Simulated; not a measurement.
# KBiO3 (model cell, started as cubic perovskite with Bi in the octahedra): a soft mode frozen in, part 3 of 3

Wanted: the energy along a soft mode of KBiO3 (model cell, started as cubic perovskite with Bi in the octahedra) and the structure at the end.

DFT PBEsol, scalar-relativistic, plane waves, PAW; PAW set soft_1.

So far. Step 5 (Energy along the mode, all amplitudes (two of the runs …): The lowest of the steps tried is at 0.32 Å, 9.00 meV/atom below the parent; the bottom of the well need not coincide with a step. Step 7 (The new phase in its own primitive cell): The largest force component left is 0.21 meV/Å and the pressure is 0.003 GPa, within the tolerances set. The cell now holds 14.68 Å³/atom. The relaxed cell has a = 5.884, c = 8.477 Å (conventional setting).

The structure was built from a prototype and need not be the compound's stable phase.

### Step 8. Modes of the new phase

A relaxed structure may still be a saddle point, so its zone-centre modes are computed. No field response is asked, since the mesh shows no gap.

input.yaml

```yaml
crystal:
  lattice:
    - [-2.9421899571, 2.9421899571, 4.2385565933]
    - [2.9421899571, -2.9421899571, 4.2385565933]
    - [2.9421899571, 2.9421899571, -4.2385565933]
  atoms:
    - { symbol: K, position: [0.75, 0.25, 0.5] }
    - { symbol: K, position: [0.25, 0.75, 0.5] }
    - { symbol: Bi, position: [0.0, 0.0, 0.0] }
    - { symbol: Bi, position: [0.5, 0.5, 0.0] }
    - { symbol: O, position: [0.7947882723, 0.2947882723, 0.0895765446] }
    - { symbol: O, position: [0.2052117277, 0.7052117277, 0.9104234554] }
    - { symbol: O, position: [0.75, 0.75, 0.0] }
    - { symbol: O, position: [0.25, 0.25, 0.0] }
    - { symbol: O, position: [0.2947882723, 0.2052117277, 0.5] }
    - { symbol: O, position: [0.7052117277, 0.7947882723, 0.5] }
kpoints:
  mp_grid: { grid: [8, 8, 8] }
hamiltonian:
  xc: pbesol
  pseudopotentials: { kind: paw, paw: { folder: soft_1 }, xc_functional: pbe }
scf:
  occupations: { method: methfessel_paxton, width: 0.2 }
output:
  eigenvalues: true
phonons:
  method: dfpt
```

Launch:

```
> dft run input.yaml --threads 4 --pin off --max-ram 16384MiB --backend cpu --events-out ev --progress --plain --runs-dir out
```

Numbers of over 12 decimals in the logs are rounded to 6 here.

What it wrote:

```text
[...]
Crystal: 10 atoms, lattice volume = 146.764 Å³
Basis set: ecut = 420 eV, 2815 PW (Γ), exchange–correlation on 80×80×80 points (8 copies of the dense FFT grid, shifted against one another)
Bands: 52, of which v1, the nominal top of the filled ones, is band 42 counted from 1 (41 counted from 0)
Symmetry: 16 space group operations
k-points: 260 of 512 (irreducible under 1 space group operation, time reversal used)
[...]
SCF iter   1: F=—  HF=-30884.806257 eV  |F-HF|=—  |Δ(HF+E_count)|=         —  Δρ=6.27e-2  dr2=6.11e0  ethr=3.10e-3  ⟨swp⟩=9.0  Hψ=63608  notcnv=0  defer=118
[...]
SCF iter  13: F=-30882.188564 eV  HF=-30882.188564 eV  |F-HF|=3.64e-12  |Δ(HF+E_count)|=  4.00e-11  S|Δr|=    0.00e0  Δρ=6.46e-8  dr2=5.25e-12  ethr=1.00e-12  ⟨swp⟩=16.1  Hψ=86249  notcnv=0
SCF 1 converged in 13 iterations: F = -30882.188564 eV  dr2 = 5.25e-12
[...]
DFPT response loops at Γ: preconditioner auto → Kerker (q_TF=auto, 2.486 Å⁻¹) (partly filled bands, converged f_vac=0.016); β = 1.00, the filter's whole step (`scf.mixing.beta` (0.50) is not read by the response loops under this deck's `scf.mixing.preconditioner`; to damp them name `kerker` or `kerker_dos`, under which they read `scf.mixing.beta`, and type it under 1.00, their step now; both keys bind the ground state too); Broyden in place of MSR1
SCF converged after 13 iterations
[...]
Free energy (F): -30882.188564 eV
[...]
Internal energy: -30882.190188 eV  (E = F + TS)
E sigma→0 (E₀):  -30882.188970 eV
Entropy (-TS):   0.001624 eV (0.162 meV/atom)
Fermi energy:    7.172056 eV
[...]
--- Band table (eV; the first three rows and the last of 260) ---
  k-point 0: bands = [... 38 lower, 6.4160, 6.4160, 7.0587, 7.1844, 7.1844, 12.3919, 12.4216, 12.5384, ... 6 higher]
  k-point 1: bands = [... 38 lower, 6.4084, 6.4122, 7.0451, 7.0762, 7.1854, 11.6533, 12.6142, 12.6816, ... 6 higher]
  k-point 2: bands = [... 38 lower, 6.3723, 6.4768, 6.7131, 7.1865, 7.2853, 11.1645, 13.0667, 13.0722, ... 6 higher]
  k-point 259: bands = [... 38 lower, 6.2996, 6.3843, 6.3843, 6.9407, 9.2429, 10.7532, 13.8651, 13.8651, ... 6 higher]
--- Phonons (Γ-DFPT): 8 representative perturbations + reference, on 260 of 512 k-points (Σ response iterations 27) ---
  k mesh reduced under 1 symmetry operation, with k and −k counted as one. Each operation leaves every solved perturbation unchanged. A smaller set is not used because it would not reduce the number of displacements times k-points to solve
  ASR residual: 2.361e-5 → 0.000e0 eV/Å²; symmetrization residual: 2.182e-5 eV/Å²
  ASR residual per site (eV/Å²): 7.51e-6 7.51e-6 1.34e-5 1.34e-5 1.16e-5 1.16e-5 2.36e-5 2.36e-5 1.16e-5 1.16e-5
  Γ frequencies (cm⁻¹): -61.97 -61.97 0.00 0.00 0.00 132.15 132.15 137.57 137.57 146.17 146.37 146.37 166.01 166.01 166.97 170.64 184.79 195.31 200.59 221.33 221.33 259.82 259.82 286.28 411.01 442.28 520.67 534.92 534.92 623.51
  non-analytic LO–TO correction: not included (Born effective charges unavailable; polar crystals: no LO–TO splitting at Γ)
```

Wall time 7.9 min (4 threads of Arm Neoverse V2, shared host); peak memory 5.6 GiB; 31 min of CPU time.

This step gave:

```yaml
sum_rule_residual_before_enforcement: 2.36e-5 eV/Å²
point_group: 4/mmm
highest_optical_mode_at_the_zone_centre_no_lo_to_term: 623.5 cm⁻¹
lowest_optical_zone_centre_mode: -61.97 cm⁻¹
```

Patterns of degenerate modes are one choice out of their space. Modes at Γ, with each element's share of the kinetic energy (negative means imaginary):

| mode | frequency (cm⁻¹) | symmetry | K % | Bi % | O % |
| --- | --- | --- | --- | --- | --- |
| 1 | -62.0 | Eg | 3 | 0 | 97 |
| 2 | -62.0 | Eg | 3 | 0 | 97 |
| 3 | 0.0 | acoustic | 13 | 71 | 16 |
| 4 | 0.0 | acoustic | 13 | 71 | 16 |
| 5 | 0.0 | acoustic | 13 | 71 | 16 |
| 6 | 132.2 | Eu | 1 | 4 | 95 |
| 7 | 132.2 | Eu | 1 | 4 | 95 |
| 8 | 137.6 | Eu | 81 | 17 | 1 |
| 9 | 137.6 | Eu | 81 | 17 | 1 |
| 10 | 146.2 | A2u | 50 | 25 | 25 |
| 11 | 146.4 | Eg | 97 | 0 | 3 |
| 12 | 146.4 | Eg | 97 | 0 | 3 |
| 13 | 166.0 | Eu | 4 | 66 | 30 |
| 14 | 166.0 | Eu | 4 | 66 | 30 |
| 15 | 167.0 | B2g | 100 | 0 | 0 |
| 16 | 170.6 | A1g | 0 | 0 | 100 |
| 17 | 184.8 | A1u | 0 | 100 | 0 |
| 18 | 195.3 | B1u | 0 | 0 | 100 |
| 19 | 200.6 | A2u | 37 | 1 | 63 |
| 20 | 221.3 | Eu | 1 | 38 | 61 |
| 21 | 221.3 | Eu | 1 | 38 | 61 |
| 22 | 259.8 | Eg | 0 | 0 | 100 |
| 23 | 259.8 | Eg | 0 | 0 | 100 |
| 24 | 286.3 | B2g | 0 | 0 | 100 |
| 25 | 411.0 | A2g | 0 | 0 | 100 |
| 26 | 442.3 | B1g | 0 | 0 | 100 |
| 27 | 520.7 | A2u | 0 | 4 | 96 |
| 28 | 534.9 | Eu | 0 | 4 | 96 |
| 29 | 534.9 | Eu | 0 | 4 | 96 |
| 30 | 623.5 | A2g | 0 | 0 | 100 |

Displacements in mode 2 (-62.0 cm⁻¹), the largest set to 1:
```
K1   0.01 -0.14  0.00
K2  -0.01  0.14  0.00
Bi3  0.00  0.00  0.00
Bi4  0.00  0.00  0.00
O5   0.00  0.00  0.48
O6   0.00  0.00 -0.48
O7  -0.08 -1.00  0.00
O8   0.08  1.00  0.00
O9   0.00  0.00 -0.56
O10  0.00  0.00  0.56
```

Displacements in mode 22 (259.8 cm⁻¹), the largest set to 1:
```
K1   0.00 -0.01  0.00
K2   0.00  0.01  0.00
Bi3  0.00  0.00  0.00
Bi4  0.00  0.00  0.00
O5   0.00  0.00  1.00
O6   0.00  0.00 -1.00
O7  -0.09  0.95  0.00
O8   0.09 -0.95  0.00
O9   0.00  0.00 -0.82
O10  0.00  0.00  0.82
```

Before it was imposed, the acoustic sum rule was missed by 2.4e-5 eV/Å². Small misses are needed for a sound result but don't prove that mesh and cutoff are converged. The lowest optical mode is imaginary, 62.0i cm⁻¹, so the energy falls along it.

### Step 9. Results

| Property | Result |
| --- | --- |
| unstable mode of the parent | q = (-0.5, -0.5, -0.5), 139i cm⁻¹ |
| depth at the lowest point sampled | 9.00 meV/atom |
| largest atomic shift at that point | 0.32 Å |
| space group reached (within 0.01 Å) | I4/mcm |
| energy gained over the parent (first relaxation, on the mesh of the frozen mode) | 11.2 meV/atom |
| volume per atom, phase reached | 14.7 Å³ |
| lowest optical zone-centre mode, phase reached | -62.0 cm⁻¹ |
| highest optical mode at the zone centre (no LO-TO term), phase reached | 624 cm⁻¹ |

What this shows: Along this mode the structure falls into I4/mcm, 11.2 meV/atom below the parent. At the parent's cell the well is 8.999 meV/atom deep on the steps tried, with its lowest point at a shift of 0.32 Å. Relaxing atoms and cell changes the gain by +2.21 meV/atom against the lowest step (energies at zero smearing). The new phase still has an imaginary mode at the zone centre of its cell, so it is a saddle point on the way to a lower structure. Of the 4 patterns followed to their end from this parent, this one ends 2.41 meV/atom above the lowest, R-3c. Another end point lies within 1 meV/atom; how such a difference moves with mesh and cutoff was not tested. Each path keeps the symmetry of its pattern, so a lower phase may lie along a pattern not tried. With no gap, or one that is small against the smearing, the frequencies hang on the k mesh and the smearing, most of all near Kohn anomalies. A semilocal functional can close a gap that the real compound would have, so the metallic treatment may be an artefact of the level. Spin-orbit coupling is left out, which can matter for the heavy elements here. The PAW files were made for PBE and serve the other functionals too. A phonon run warned that its eigensolver left some bands unconverged in a pass. The starting cell was built on a prototype and not taken from a measurement, so the phase need not exist.

[Logs are printed without paths, hosts, clocks, repeated set-up lines and the standing remarks that a program may print on its own settings, such as how far it seeks lower states.]

[Hosts, paths, dates, database ids (printed as entryN), source tags and the programs' standing remarks are cut or masked in the printed files.]
